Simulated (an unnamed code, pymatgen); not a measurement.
**NaMnBr₃: diffraction from a script**

Wanted: positions, intensities and indices of the lines of NaMnBr3. The structure is made up (other elements in a known structure type) and was relaxed with DFT (PBEsol) in that symmetry; it need not be stable.

Library: pymatgen 2026.9.24; kinematic powder X-ray diffraction, neutral independent atoms without anomalous dispersion, Lorentz-polarisation factor of an unpolarised beam without monochromator. For the neutron runs: kinematic powder neutron diffraction, constant wavelength, bound coherent scattering lengths of natural elements, Lorentz factor 1/(sin² θ cos θ), nuclear scattering alone.

## Run 1: Co Kα (mean) X-rays, λ = 1.79026 Å

run.py:

```python
from pymatgen.analysis.diffraction.xrd import XRDCalculator
from pymatgen.core import Lattice, Structure

s = Structure.from_spacegroup(
    "Pm-3m", Lattice.cubic(5.22167),
    ["Br", "Mn", "Na"],
    [[0, 0.5, 0.5],
     [0.5, 0.5, 0.5],
     [0, 0, 0]], tol=1e-3)
print(s.composition.formula, "|", len(s), "sites | density %.3f g/cm^3" % s.density)
calc = XRDCalculator(wavelength="CoKa")
pat = calc.get_pattern(s, two_theta_range=(5, 130))
from math import pi
print("  2theta        Q        d        I  hkl")
for tt, d, i, hkls in zip(pat.x, pat.d_hkls, pat.y, pat.hkls):
    if i >= 1:
        print(f"{tt:8.3f} {2 * pi / d:8.4f} {d:8.4f} {i:8.2f}  " + " ".join("(" + " ".join(map(str, h["hkl"])) + ")x%d" % h["multiplicity"] for h in hkls))
```

```console
$ python run.py
```

```text
Na1 Mn1 Br3 | 5 sites | density 3.705 g/cm^3
  2theta        Q        d        I  hkl
  19.741   1.2033   5.2217    74.87  (1 0 0)x6
  34.545   2.0842   3.0147    86.34  (1 1 1)x8
  40.101   2.4066   2.6108   100.00  (2 0 0)x6
  45.079   2.6906   2.3352    34.51  (2 1 0)x24
  58.007   3.4034   1.8461    67.06  (2 2 0)x12
  61.898   3.6099   1.7406    16.60  (3 0 0)x6 (2 2 1)x24
  69.299   3.9909   1.5744    35.08  (3 1 1)x24
  72.860   4.1683   1.5074    22.78  (2 2 2)x8
  76.353   4.3385   1.4482     7.29  (3 2 0)x24
  86.582   4.8132   1.3054    11.23  (4 0 0)x6
  89.952   4.9613   1.2664    10.27  (4 1 0)x24 (3 2 2)x24
  96.702   5.2450   1.1979    17.46  (3 3 1)x24
 100.106   5.3813   1.1676    36.69  (4 2 0)x24
 103.547   5.5142   1.1395     8.95  (4 2 1)x48
 114.241   5.8949   1.0659    36.42  (4 2 2)x24
 117.992   6.0165   1.0443     5.90  (5 0 0)x6 (4 3 0)x24
 125.937   6.2525   1.0049    25.94  (5 1 1)x24 (3 3 3)x8
```

Run time: 1.2 s on 4 threads of Arm Neoverse V2, with other jobs on the host, peak memory 0.17 GiB.

17 lines are printed; the strongest is 200 at 40.10° (d = 2.611 Å).

## Run 2: neutrons of λ = 1 Å

Changes to run.py:

```diff
@@ -1 +1 @@
-from pymatgen.analysis.diffraction.xrd import XRDCalculator
+from pymatgen.analysis.diffraction.neutron import NDCalculator
@@ -11,2 +11,2 @@
-calc = XRDCalculator(wavelength="CoKa")
-pat = calc.get_pattern(s, two_theta_range=(5, 130))
+calc = NDCalculator(wavelength=1)
+pat = calc.get_pattern(s, two_theta_range=(2, 50))
@@ -16 +16 @@
-    if i >= 1:
+    if i >= 2:
```

```console
$ python run.py
```

```text
Na1 Mn1 Br3 | 5 sites | density 3.705 g/cm^3
  2theta        Q        d        I  hkl
  15.566   1.7017   3.6923    13.83  (1 1 0)x12
  19.093   2.0842   3.0147   100.00  (1 1 1)x8
  22.082   2.4066   2.6108    30.21  (2 0 0)x6
  27.130   2.9474   2.1317     9.40  (2 1 1)x24
  31.428   3.4034   1.8461    30.80  (2 2 0)x12
  35.252   3.8051   1.6512     5.75  (3 1 0)x24
  37.034   3.9909   1.5744    85.09  (3 1 1)x24
  38.745   4.1683   1.5074    13.97  (2 2 2)x8
  41.989   4.5023   1.3956     8.39  (3 2 1)x48
  45.042   4.8132   1.3054     8.02  (4 0 0)x6
  47.939   5.1051   1.2308     5.00  (4 1 1)x24 (3 3 0)x12
  49.339   5.2450   1.1979    51.40  (3 3 1)x24
```

Run time: 1.2 s on 4 threads of Arm Neoverse V2 (shared host), peak memory 0.17 GiB.

12 lines are printed; the strongest is 111 at 19.09° (d = 3.015 Å).

**Reading.** The cell of run 1 is cubic, Pm-3m. In the true structure no condition holds for general hkl: the lattice is primitive. The space group sets no further condition on zones or rows. Absences alone leave P23, Pm-3, P432, P-43m and Pm-3m; intensities must choose among them.

[Logs are printed without paths, hosts, clocks, repeated set-up lines and the standing remarks that a program may print on its own settings, such as how far it seeks lower states.]

[A formula made up here can match a known compound.]
